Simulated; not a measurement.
# Al55 Mackay icosahedron (55 atoms): cheaper and dearer calculations compared

One fixed geometry of Al55 Mackay icosahedron (55 atoms) is solved on a ladder of settings. A setting counts as converged where the r.m.s. difference of forces stays under 1 % of the r.m.s. force.

Main program and level: unnamed code; Kohn-Sham DFT, PBE, PAW (set soft_2), plane waves.

## (1) The starting structure

The cell holds 55 atoms: 55 Al. Cell: a = 21.744 Å, b = 21.744 Å, c = 21.744 Å, α = 90.0°, β = 90.0°, γ = 90.0°. It derives from Al. Mackay icosahedron of 55 atoms at a = 4.05 Å, 12 Å of vacuum; every coordinate displaced by a Gaussian of 0.05 Å. Vacuum lies along a, b and c.

Before any run, some limits are plain. The main run has no spin polarisation, so any moments at edges, vacancies or dangling bonds can't form in it. The electron count is odd and the run has no spin polarisation, so levels at the top are partly filled by construction.

## (2) Plane-wave single point

This run is the reference for what follows, at a cutoff of 420 eV.

File input.yaml:

```yaml
crystal:
  lattice:
    - [21.74432, 0.0, 0.0]
    - [0.0, 21.74432, 0.0]
    - [0.0, 0.0, 21.74432]
  atoms:
    - { symbol: Al, position: [0.50348, 0.49805, 0.49666] }
    - { symbol: Al, position: [0.61, 0.50197, 0.42807] }
    - { symbol: Al, position: [0.61179, 0.49928, 0.56723] }
    - { symbol: Al, position: [0.38639, 0.49763, 0.43213] }
    - { symbol: Al, position: [0.39073, 0.49661, 0.5656] }
    - { symbol: Al, position: [0.42819, 0.61628, 0.49857] }
    - { symbol: Al, position: [0.5684, 0.60827, 0.50408] }
    - { symbol: Al, position: [0.42868, 0.3868, 0.49785] }
    - { symbol: Al, position: [0.56865, 0.38981, 0.50029] }
    - { symbol: Al, position: [0.50111, 0.42757, 0.61208] }
    - { symbol: Al, position: [0.50492, 0.56914, 0.61347] }
    - { symbol: Al, position: [0.49999, 0.4288, 0.39087] }
    - { symbol: Al, position: [0.50082, 0.56961, 0.38469] }
    - { symbol: Al, position: [0.72446, 0.50096, 0.36341] }
    - { symbol: Al, position: [0.7245, 0.49925, 0.5005] }
    - { symbol: Al, position: [0.72447, 0.50004, 0.63956] }
    - { symbol: Al, position: [0.27648, 0.49362, 0.35729] }
    - { symbol: Al, position: [0.27572, 0.50012, 0.50013] }
    - { symbol: Al, position: [0.27299, 0.5018, 0.63888] }
    - { symbol: Al, position: [0.36042, 0.72784, 0.49823] }
    - { symbol: Al, position: [0.5016, 0.72396, 0.50368] }
    - { symbol: Al, position: [0.64546, 0.72565, 0.50175] }
    - { symbol: Al, position: [0.36207, 0.27481, 0.50344] }
    - { symbol: Al, position: [0.49731, 0.27388, 0.49805] }
    - { symbol: Al, position: [0.63958, 0.27619, 0.49999] }
    - { symbol: Al, position: [0.49726, 0.36123, 0.72519] }
    - { symbol: Al, position: [0.49845, 0.4997, 0.7199] }
    - { symbol: Al, position: [0.50174, 0.63859, 0.72419] }
    - { symbol: Al, position: [0.49551, 0.35977, 0.27575] }
    - { symbol: Al, position: [0.50072, 0.49956, 0.27851] }
    - { symbol: Al, position: [0.50305, 0.64034, 0.27857] }
    - { symbol: Al, position: [0.60768, 0.4283, 0.6787] }
    - { symbol: Al, position: [0.6077, 0.57035, 0.67926] }
    - { symbol: Al, position: [0.6061, 0.43134, 0.32077] }
    - { symbol: Al, position: [0.6108, 0.57247, 0.32054] }
    - { symbol: Al, position: [0.38874, 0.42864, 0.68113] }
    - { symbol: Al, position: [0.39128, 0.56709, 0.68215] }
    - { symbol: Al, position: [0.38507, 0.42867, 0.32137] }
    - { symbol: Al, position: [0.38693, 0.57201, 0.32004] }
    - { symbol: Al, position: [0.6803, 0.61351, 0.42724] }
    - { symbol: Al, position: [0.68184, 0.61469, 0.56868] }
    - { symbol: Al, position: [0.31854, 0.61297, 0.43153] }
    - { symbol: Al, position: [0.31771, 0.61115, 0.56433] }
    - { symbol: Al, position: [0.68401, 0.38666, 0.43286] }
    - { symbol: Al, position: [0.6824, 0.38969, 0.57118] }
    - { symbol: Al, position: [0.31835, 0.38736, 0.42772] }
    - { symbol: Al, position: [0.32075, 0.38809, 0.56719] }
    - { symbol: Al, position: [0.43374, 0.68266, 0.61266] }
    - { symbol: Al, position: [0.56712, 0.67868, 0.61187] }
    - { symbol: Al, position: [0.4286, 0.31756, 0.60724] }
    - { symbol: Al, position: [0.56706, 0.31953, 0.61131] }
    - { symbol: Al, position: [0.43084, 0.68122, 0.38739] }
    - { symbol: Al, position: [0.56814, 0.68116, 0.38955] }
    - { symbol: Al, position: [0.43137, 0.31658, 0.38929] }
    - { symbol: Al, position: [0.57043, 0.31535, 0.38899] }
kpoints:
  mp_grid: { grid: [1, 1, 1] }
hamiltonian:
  xc: pbe
scf:
  occupations: { method: fermi_dirac, width: 0.1 }
output:
  forces: true
  populations: true
  dos:
    method: { smearing: { sigma: 0.1 } }
    de: 0.1
    projected: { site_lists: { Al: [Al] } }
  eigenvalues: true
  write_density: true
  write_potential: true
  volumetric_format: npy
  elf: true
```

Launch:

```sh
$ dft run input.yaml --threads 4 --pin off --max-ram 8192MiB --backend cpu --events-out ev --progress --plain --runs-dir out
```

Numbers of over 12 decimals in the logs are rounded to 6 here.

The log of the run:

```text
Engine: dft, aarch64-unknown-linux-gnu
Pseudopotentials: kind: paw
Pseudopotential: Al, paw, valence charge 3, recommended cutoff 420 eV (normal), Al.paw
[... 5 lines on functional and potentials left out ...]
Crystal: 55 atoms, lattice volume = 10281.050 Å³
Basis set: ecut = 420 eV, 200693 PW (Γ), exchange–correlation on 300×300×300 points (8 copies of the dense FFT grid, shifted against one another)
Bands: 138, of which v1, the nominal top of the filled ones, is band 83 counted from 1 (82 counted from 0)
Symmetry: 1 space group operations
Space group: P1 (ITA 1), of the structure as read, at distance tolerance 2.2e-4 Å
k-points: 1
[... 3 lines on functional and potentials left out ...]
Initial density: superposition of atomic densities (neutral atoms: chi_scale 0, normalization atom), corrected by the library's trained network
Initial wavefunctions: pseudopotential atomic-orbital guess
Functional: x = pbe(κ = 0.804, μ = 0.219515), c = pbe(β = 0.066725)
SCF iter   1: F=—  HF=-29526.871247 eV  |F-HF|=—  |Δ(HF+E_count)|=         —  Δρ=1.18e-3  dr2=5.61e-1  ethr=1.77e-3  ⟨swp⟩=10.0  Hψ=925  notcnv=0
preconditioner: auto → LDOS  [metal: Δε(μ)=0.131 eV  Ē_g=5.176 eV  σ=0.100 eV  W_gap=0.31  n_scr=460 (ndim 8)  ℏωp=4.7 eV  f_vac=0.771  D(μ)=52.49/eV (n_scr^D=170)  β→1.0]
SCF iter   2: F=—  HF=-29526.789759 eV  |F-HF|=—  |Δ(HF+E_count)|=   8.15e-2  Δρ=4.52e-4  dr2=6.67e-2  ethr=3.40e-4  ⟨swp⟩=3.0  Hψ=297  notcnv=0
SCF iter   3: F=—  HF=-29526.792530 eV  |F-HF|=—  |Δ(HF+E_count)|=   2.77e-3  Δρ=1.88e-4  dr2=1.73e-2  ethr=4.04e-5  ⟨swp⟩=2.0  Hψ=219  notcnv=0
SCF iter   4: F=—  HF=-29526.791510 eV  |F-HF|=—  |Δ(HF+E_count)|=   1.02e-3  Δρ=4.61e-5  dr2=1.08e-3  ethr=1.05e-5  ⟨swp⟩=2.0  Hψ=205  notcnv=0
SCF iter   5: F=—  HF=-29526.791634 eV  |F-HF|=—  |Δ(HF+E_count)|=   1.24e-4  Δρ=1.30e-5  dr2=1.31e-4  ethr=6.55e-7  ⟨swp⟩=3.0  Hψ=225  notcnv=0
SCF iter   6: F=—  HF=-29526.791680 eV  |F-HF|=—  |Δ(HF+E_count)|=   4.59e-5  Δρ=4.28e-6  dr2=1.58e-5  ethr=7.93e-8  ⟨swp⟩=2.0  Hψ=156  notcnv=0
SCF iter   7: F=—  HF=-29526.791997 eV  |F-HF|=—  |Δ(HF+E_count)|=   3.17e-4  Δρ=1.70e-6  dr2=1.50e-6  ethr=9.55e-9  ⟨swp⟩=4.0  Hψ=298  notcnv=0
SCF iter   8: F=—  HF=-29526.791998 eV  |F-HF|=—  |Δ(HF+E_count)|=   1.23e-6  Δρ=5.83e-7  dr2=1.46e-7  ethr=9.09e-10  ⟨swp⟩=2.0  Hψ=220  notcnv=0
SCF iter   9: F=-29526.791999 eV  HF=-29526.791999 eV  |F-HF|=5.46e-8  |Δ(HF+E_count)|=   4.79e-7  Δρ=1.91e-7  dr2=1.97e-8  ethr=6.06e-11  ⟨swp⟩=24.0  Hψ=1180  notcnv=0
SCF 1 converged in 9 iterations: F = -29526.791999 eV  dr2 = 1.97e-8
  greatest PAW one-centre occupation: 0.550 electrons in one spin orbital (limit 2), on the Al atom at site 18 (counted from 0), in its partial waves of l = 0
WARN: The output density's exchange-correlation potential varies sharply where the density is thin. Do not read a vacuum level from v_tot or v_xc, or from such a field of the output density. On a cell that repeats whose density bears no net charge and no dipole along the vacuum's axis use v_es (v_loc + v_h of the components); [...]
SCF converged after 9 iterations
Free energy (F): -29526.791999 eV
Harris-Foulkes:  -29526.791999 eV  (|F-HF|=5.46e-8)
Internal energy: -29525.032524 eV  (E = F + TS)
E sigma→0 (E₀):  -29525.912261 eV
Entropy (-TS):   -1.759475 eV (-31.990 meV/atom)
Fermi energy:    -2.872317 eV
--- Per-component energies (eV) ---
  E_band       = -1092.849451
  E_kinetic    = 1080.619711
  E_local      = -28274.243106  (includes V_loc(G=0)·N_el)
  E_nonlocal   = 591.076700
  E_hartree    = 13581.643559
  E_xc         = -2086.773561
  E_vxc        = -1458.807072  (∫ρ·V_xc dr)
  E_paw        = -25694.702550  (= ΣΔE_a)
  E_vpaw       = -194.786731  (= ΣTr[D̂ρ^β])
  E_aug_tail   = -0.000107  (compensation charges beyond the density's cutoff)
  E_ewald      = 11277.346829
  E_smearing   = -1.759475  (= −TS)
  E_closure    = 0.000000  (closes the sum)
  Σ components = -29526.791999   (vs F -29526.791999, Δ=0.00e0)
--- Forces (eV/Å), atoms counted from 1 ---
  atom   1  Al    -0.48042526     0.25086235     0.27985442
  atom   2  Al    -0.11639245    -0.09584758     0.35037713
  atom   3  Al    -0.19462594     0.09938552    -0.04894486
  atom   4  Al     0.43276859     0.21447357     0.11661231
  atom   5  Al     0.27228349     0.25190397    -0.00219259
  atom   6  Al     0.54121520    -0.66979437     0.06526110
  atom   7  Al    -0.06496554     0.07220778    -0.32075228
  atom   8  Al     0.36105314     0.39878855    -0.03336118
  atom   9  Al    -0.07732309    -0.01008719    -0.00028897
  atom  10  Al    -0.29104716     0.34535942    -0.66109208
  atom  11  Al    -0.60272994    -0.36747196    -0.85100486
  atom  12  Al    -0.16518205     0.06192331     0.13299561
  atom  13  Al    -0.18692719    -0.27868988     0.83549941
  atom  14  Al    -0.54273299     0.03660062     0.32121111
[...]
atom  54  Al     0.07991407     0.22229115     0.06323630
  atom  55  Al    -0.18910784     0.29326950     0.20058961
  max |Σ_I F_I| component: 7.39e-5 eV/Å
--- Band table (eV) ---
  k-point 0: bands = ["-12.9036", "-11.9923", "-11.9515", "-11.8479", [... 122 levels ...], "-0.4238", "-0.3597", "-0.3406", "-0.3351", "-0.3226", "-0.2968", "-0.2802", "-0.2716", "-0.2083", "0.1152", "0.1281", "0.1390"]
--- Löwdin populations: 55 sites ---
  site symbol       q [e]
     0     Al      3.0375
     1     Al      2.9636
     2     Al      2.9611
[...]
54     Al      2.9604
  spilling = 0.017174 (of n_electrons = 165.000000)
```

Elapsed: 66 s, on 4 threads of Arm Neoverse V1, shared host; peak memory 5.9 GiB.

Reading the cycles: dr2 is the Hartree energy of the density residual (eV), the measure of convergence; HF is the Harris–Foulkes estimate of the energy, which meets the free energy F at convergence.

The program notes that the exchange-correlation potential is rough where the density is thin.

Read from the output:

- free energy: -29526.7920 eV
- free energy per atom: -536.8508 eV/atom
- SCF cycles: 9
- r.m.s. force component: 0.283 eV/Å
- longest force: 1.106 eV/Å
- Fermi energy: -2.872 eV
- levels partly filled by over 2 per cent: 20
- spilling of the projection: 0.01717

The r.m.s. force component of 0.28 eV/Å sets the scale for the differences below.

## (3) Support functions low

The cell is solved in localised support functions.

This step: Kohn-Sham DFT, PBE, PAW (set soft_2), localised support functions (low).

input.yaml, the sections that differ from step 2:

```yaml
scf:
  occupations: { method: fermi_dirac, width: 0.1 }
  eigensolver: { kind: { support_functions: { accuracy: low } } }
  mixing: { beta: 0.2 }
  max_iter: 150
output:
  forces: true
  populations: true
  dos:
    method: { smearing: { sigma: 0.08 } }
    de: 0.1
    projected: { site_lists: { Al: [Al] } }
  eigenvalues: true
# crystal, kpoints, hamiltonian: as in step 2
```

The log of the run:

```text
Warning: scf.eigensolver.kind.support_functions: disabling space-group detection — the functions' gradient is summed over unrotated k-points, so no spatial operation reduces the k-mesh or symmetrises the density; time reversal is kept, so that k and −k are solved as one point where they differ and the mesh holds both, and exact exchange and, on two spinor components, a DFT+U term hold to it where the run has them: [...]
settings of this run that can trade accuracy for cost: scf.eigensolver.kind.support_functions; scf.eigensolver.kind.support_functions.accuracy: low [...]
Engine: dft, aarch64-unknown-linux-gnu
Pseudopotentials: kind: paw
Pseudopotential: Al, paw, valence charge 3, recommended cutoff 420 eV (normal), Al.paw
[... 5 lines on functional and potentials left out ...]
Crystal: 55 atoms, lattice volume = 10281.050 Å³
Basis set: ecut = 420 eV, 200693 PW (Γ), exchange–correlation on 300×300×300 points (8 copies of the dense FFT grid, shifted against one another)
Bands: 99, of which v1, the nominal top of the filled ones, is band 83 counted from 1 (82 counted from 0)
Symmetry: 1 space group operations
k-points: 1
[... 3 lines on functional and potentials left out ...]
Initial density: superposition of atomic densities (neutral atoms: chi_scale 0, normalization atom)
Initial wavefunctions: pseudopotential atomic-orbital guess
Functional: x = pbe(κ = 0.804, μ = 0.219515), c = pbe(β = 0.066725)
SCF iter   1: F=—  HF=-29520.822541 eV  |F-HF|=—  |Δ(HF+E_count)|=         —  Δρ=8.17e-3  dr2=8.85e1  ethr=1.00e-1
preconditioner: auto → LDOS  [metal: Δε(μ)=0.178 eV  Ē_g=4.067 eV  σ=0.100 eV  W_gap=0.36  n_scr=460 (ndim 8)  ℏωp=4.6 eV  f_vac=0.762  D(μ)=39.37/eV (n_scr^D=92)  β=0.2 kept]
SCF iter   2: F=—  HF=-29533.825873 eV  |F-HF|=—  |Δ(HF+E_count)|=    1.30e1  Δρ=7.46e-3  dr2=6.69e1  ethr=5.37e-2
SCF iter   3: F=—  HF=-29531.323727 eV  |F-HF|=—  |Δ(HF+E_count)|=    2.50e0  Δρ=5.94e-3  dr2=4.46e1  ethr=4.05e-2  κ⁻¹=1.0e0(r=1)
SCF iter   4: F=—  HF=-29526.753905 eV  |F-HF|=—  |Δ(HF+E_count)|=    4.57e0  Δρ=3.35e-3  dr2=3.42e0  ethr=2.70e-2  κ⁻¹=1.2e-4(r=2)
SCF iter   5: F=—  HF=-29526.852003 eV  |F-HF|=—  |Δ(HF+E_count)|=   9.81e-2  Δρ=9.26e-4  dr2=1.17e0  ethr=2.07e-3  κ⁻¹=2.2e-5(r=3)
SCF iter   6: F=—  HF=-29526.790077 eV  |F-HF|=—  |Δ(HF+E_count)|=   6.19e-2  Δρ=7.09e-4  dr2=1.87e-1  ethr=7.06e-4  κ⁻¹=8.7e-6(r=4)
SCF iter   7: F=—  HF=-29526.809068 eV  |F-HF|=—  |Δ(HF+E_count)|=   1.90e-2  Δρ=2.47e-4  dr2=2.51e-2  ethr=1.13e-4  κ⁻¹=7.6e-7(r=5)
SCF iter   8: F=—  HF=-29526.808583 eV  |F-HF|=—  |Δ(HF+E_count)|=   4.85e-4  Δρ=1.98e-4  dr2=8.38e-3  ethr=1.52e-5  κ⁻¹=7.7e-7(r=6)
SCF iter   9: F=—  HF=-29526.813753 eV  |F-HF|=—  |Δ(HF+E_count)|=   5.17e-3  Δρ=5.54e-5  dr2=1.27e-3  ethr=5.08e-6  κ⁻¹=1.3e-7(r=7)
[...]
WARN: output.eigenvalues: not made: the band table holds the support functions' own levels, none solved on their whole grid: all bands hold charge; raise scf.n_extra_bands. The run goes on to what it still can, and will not end as completed
SCF converged after 13 iterations
Stability not checked: this state was not tested for a lower state beside it, because the mixer in use, unlike msr1, does not test its closes by its own steps (another_mixer; see scf.mixing.algorithm and scf.lower_state_search)
Free energy (F): -29526.819297 eV
Harris-Foulkes:  -29526.819292 eV  (|F-HF|=5.35e-6)
Internal energy: -29525.062258 eV  (E = F + TS)
E sigma→0 (E₀):  -29525.940778 eV
Entropy (-TS):   -1.757039 eV (-31.946 meV/atom)
Fermi energy:    -2.871951 eV
--- Per-component energies (eV) ---
  E_band       = -1092.798226
  E_kinetic    = 1080.656540
  E_local      = -28274.476483  (includes V_loc(G=0)·N_el)
  E_nonlocal   = 591.047707
  E_softening  = 0.002672  (part of E_nonlocal)
  E_grid_corr  = -0.003485  (part of E_nonlocal)
  E_hartree    = 13581.900441
  E_xc         = -2086.798476
  E_vxc        = -1458.820255  (∫ρ·V_xc dr)
  E_paw        = -25694.735859  (= ΣΔE_a)
  E_vpaw       = -194.815937  (= ΣTr[D̂ρ^β])
  E_aug_tail   = -0.000107  (compensation charges beyond the density's cutoff)
  E_ewald      = 11277.346829
  E_smearing   = -1.757039  (= −TS)
  E_closure    = -0.000000  (closes the sum)
  E_support_correction = -0.002852  (second-order, or where that is not computed along the SCF)
  E_support_correction_error = 2.4e-7  (of E_support_correction; not in F)
  Σ components = -29526.819297   (vs F -29526.819297, Δ=0.00e0)
--- Forces (eV/Å), atoms counted from 1 ---
  atom   1  Al    -0.48084657     0.25107891     0.28011838
  atom   2  Al    -0.11661179    -0.09578332     0.34998088
  atom   3  Al    -0.19504869     0.09951749    -0.04902716
  atom   4  Al     0.43275504     0.21426162     0.11727359
  atom   5  Al     0.27231336     0.25154591    -0.00283586
  atom   6  Al     0.54130469    -0.66972857     0.06540561
  atom   7  Al    -0.06524360     0.07191444    -0.32032552
  atom   8  Al     0.36090684     0.39942129    -0.03338682
[...]
atom  13  Al    -0.18671129    -0.27893287     0.83543128
  atom  14  Al    -0.54315790     0.03671944     0.32183242
[...]
atom  54  Al     0.08015390     0.22266259     0.06320025
  atom  55  Al    -0.18926934     0.29383979     0.20093246
  max |Σ_I F_I| component: 5.94e-4 eV/Å
--- Band table (eV) ---
  k-point 0: bands = ["-12.9034", "-11.9919", "-11.9512", "-11.8476", [... 83 levels ...], "-2.7341", "-2.7157", "-2.6774", "-2.6366", "-2.6267", "-2.6004", "-2.5297", "-2.5208", "-2.3923", "-2.3845", "-2.3267", "-2.2244"]
--- Löwdin populations: 55 sites ---
  site symbol       q [e]
     0     Al      3.0375
     1     Al      2.9637
     2     Al      2.9611
[...]
54     Al      2.9603
  spilling = 0.017182 (of n_electrons = 165.000000)
settings of this run that can trade accuracy for cost: scf.eigensolver.kind.support_functions; scf.eigensolver.kind.support_functions.accuracy: low [...]
Error: the band table holds the support functions' own levels, none solved on their whole grid: all bands hold charge; raise scf.n_extra_bands
```

Run time: 2.5 min. Hardware: 4 threads; peak memory 7.2 GiB.

Residual by cycle:

cycle, log10 residual and a bar from the least value:
```
        1        1.9 ##############################
        2        1.8 #############################
        3        1.6 #############################
        4        0.5 ########################
        5        0.1 ######################
        6       -0.7 ###################
        8       -2.1 #############
        9       -2.9 #########
       10       -3.4 #######
       11       -3.6 ######
       12       -4.4 ###
       13       -5.1
```

The run ended with an error.

After 13 cycles the residual stands at 8.8e-6.

The program's message: “Error: the band table holds the support functions' own levels, none solved on their whole grid: all bands hold charge; raise scf.n_extra_bands”

## (4) Cutoff 500 eV

The basis is enlarged, to see how much basis error the reference still holds. It goes from 420 to 500 eV.

This step: Kohn-Sham DFT, PBE, PAW (set soft_2), plane waves.

input.yaml, the sections that differ from step 3:

```yaml
scf:
  occupations: { method: fermi_dirac, width: 0.1 }
output:
  forces: true
  populations: intrinsic
  dos:
    method: { smearing: { sigma: 0.15 } }
    de: 0.1
    projected: { site_lists: { Al: [Al] } }
  eigenvalues: true
basis:
  ecutwfc: "500 eV"
# crystal, kpoints, hamiltonian: as in step 3
```

The log of the run:

```text
[...]
Crystal: 55 atoms, lattice volume = 10281.050 Å³
Basis set: ecut = 500 eV, 261003 PW (Γ), exchange–correlation on 320×320×320 points (8 copies of the dense FFT grid, shifted against one another)
Bands: 138, of which v1, the nominal top of the filled ones, is band 83 counted from 1 (82 counted from 0)
Symmetry: 1 space group operations
[...]
k-points: 1
[...]
SCF iter   1: F=—  HF=-29526.891070 eV  |F-HF|=—  |Δ(HF+E_count)|=         —  Δρ=1.18e-3  dr2=5.60e-1  ethr=1.77e-3  ⟨swp⟩=10.0  Hψ=926  notcnv=0
[...]
SCF iter   8: F=—  HF=-29526.811186 eV  |F-HF|=—  |Δ(HF+E_count)|=   1.15e-6  Δρ=5.55e-7  dr2=1.58e-7  ethr=9.08e-10  ⟨swp⟩=2.0  Hψ=220  notcnv=0
SCF iter   9: F=-29526.811187 eV  HF=-29526.811187 eV  |F-HF|=3.80e-8  |Δ(HF+E_count)|=   3.92e-7  Δρ=1.84e-7  dr2=1.57e-8  ethr=6.06e-11  ⟨swp⟩=17.0  Hψ=632  notcnv=0
SCF 1 converged in 9 iterations: F = -29526.811187 eV  dr2 = 1.57e-8
[...]
SCF converged after 9 iterations
the last check of whether an eigenvalue changes by more than its tolerance under the output density was not made (no_room)
Free energy (F): -29526.811187 eV
[...]
Internal energy: -29525.051835 eV  (E = F + TS)
E sigma→0 (E₀):  -29525.931511 eV
Entropy (-TS):   -1.759352 eV (-31.988 meV/atom)
Fermi energy:    -2.872403 eV
[...]
Σ components = -29526.811187   (vs F -29526.811187, Δ=0.00e0)
--- Forces (eV/Å), atoms counted from 1 ---
  atom   1  Al    -0.48078984     0.25093907     0.28005775
  atom   2  Al    -0.11626911    -0.09566104     0.35014600
  atom   3  Al    -0.19445377     0.09949298    -0.04886178
  atom   4  Al     0.43246246     0.21426345     0.11667501
[...]
atom  55  Al    -0.18920231     0.29352443     0.20091154
  max |Σ_I F_I| component: 6.35e-5 eV/Å
--- Band table (eV) ---
[...]
--- intrinsic populations: 55 sites ---
  site symbol       q [e]
     0     Al      3.0851
     1     Al      3.0064
     2     Al      3.0041
[...]
54     Al      3.0162
  spilling = -0.000000 (of n_electrons = 165.000000)
```

Elapsed: 69 s, on 4 threads; peak memory 7.2 GiB.

Forces differ from the reference by 0.24 meV/Å r.m.s., 0.084 % of their size, well within a tolerance of 1 %; the energy by -0.35 meV/atom.

(Continued in part 2 of 2.)

[Logs are printed without paths, hosts, clocks, repeated set-up lines and the standing remarks that a program may print on its own settings, such as how far it seeks lower states.]

[Hosts, paths, dates, database ids (printed as entryN), source tags and the programs' standing remarks are cut or masked in the printed files.]
